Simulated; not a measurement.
# Ti2NOS MXene monolayer: dipole of the cell against applied field, fitted and tested on a withheld row

System: Ti2NOS MXene monolayer, 1 S, 2 Ti, 1 N and 1 O in the cell. Cell as run: a = 2.937, b = 2.937, c = 22.933 Å, angles 90.0, 90.0, 120.0°, 5 atoms. From the study “Ti2NOS MXene monolayer in a perpendicular field”.

Method: plane-wave DFT, RPBE-D3(BJ), built-in PAW; response to a field along the normal, atoms held. There is no gap over 0.03 eV, with or without the field. The main runs have no spin polarisation; a magnetic state could lie lower and would change these results. RPBE with D3(BJ) overbinds, and the relaxed cell is some per cent too small.

Results; the value marked ? is withheld:

```
applied field (V/Å)  dipole of the cell (e·Å)
              -0.05                  -0.03867
                  0                  -0.02535
               0.05                  -0.01203
                0.1                         ?
                0.2                   0.02796
                0.3                   0.05465
```

Fit the rows given and predict the dipole of the cell at applied field = 0.1 V/Å.

**Law.** In a weak field the induced dipole is proportional to the field, so the points should lie on a straight line whose intercept is the permanent dipole. In symbols, p = c0 + c1 F, with dipole of the cell in e·Å.

**Fit.** Least squares on 5 rows: the means are 0.1 for F and 0.001312 for the value; the sums about the means are Sxx = 0.085 and Sxy = 0.022663. So c1 = Sxy/Sxx = 0.266624 and c0 = 0.001312 − c1 × 0.1 = -0.0253504.

```
applied field (V/Å)  computed        fit  computed − fit
              -0.05  -0.03867  -0.038682        0.000012
                  0  -0.02535  -0.025350        0.000000
               0.05  -0.01203  -0.012019       -0.000011
                0.2   0.02796   0.027974       -0.000014
                0.3   0.05465   0.054637        0.000013
```

The slope, 0.267 e Å²/V, is the response of the cell; times 14.40 eV Å it is a polarisability volume α of 3.84 Å³. Over the cell's area of 7.471 Å², 4πα/A = 6.46 Å, which in a slab model is d (1 − 1/ε).

**Prediction.** At applied field = 0.1 V/Å the law predicts 0.001312 e·Å. The computed value is 0.00129 e·Å, 0.000022 below the prediction. The row lies between fitted rows, so this is an interpolation. The miss is 2 times the rms residual of the fit, 0.000011.

Measured cost of this study's runs, whether or not they are used above (RPBE-D3(BJ), Ti2SNO, 5 atoms, k-mesh 18×18×1, cutoff 420 eV), all on 2 threads of Arm Neoverse N1, shared host:

| run | runs | wall time |
| --- | --- | --- |
| SCF, bands and DOS | 2 | 74 to 96 s each |
| SCF and bands | 4 | 44 to 71 s each |

[Logs are printed without paths, hosts, clocks, repeated set-up lines and the standing remarks that a program may print on its own settings, such as how far it seeks lower states.]

[Hosts, paths, dates, database ids (printed as entryN), source tags and the programs' standing remarks are cut or masked in the printed files.]

[Maps of the electrostatic potential energy from the program leave out the sawtooth potential of an applied field or a dipole correction, so their vacuum need not be flat; planar profiles and work functions include it.]
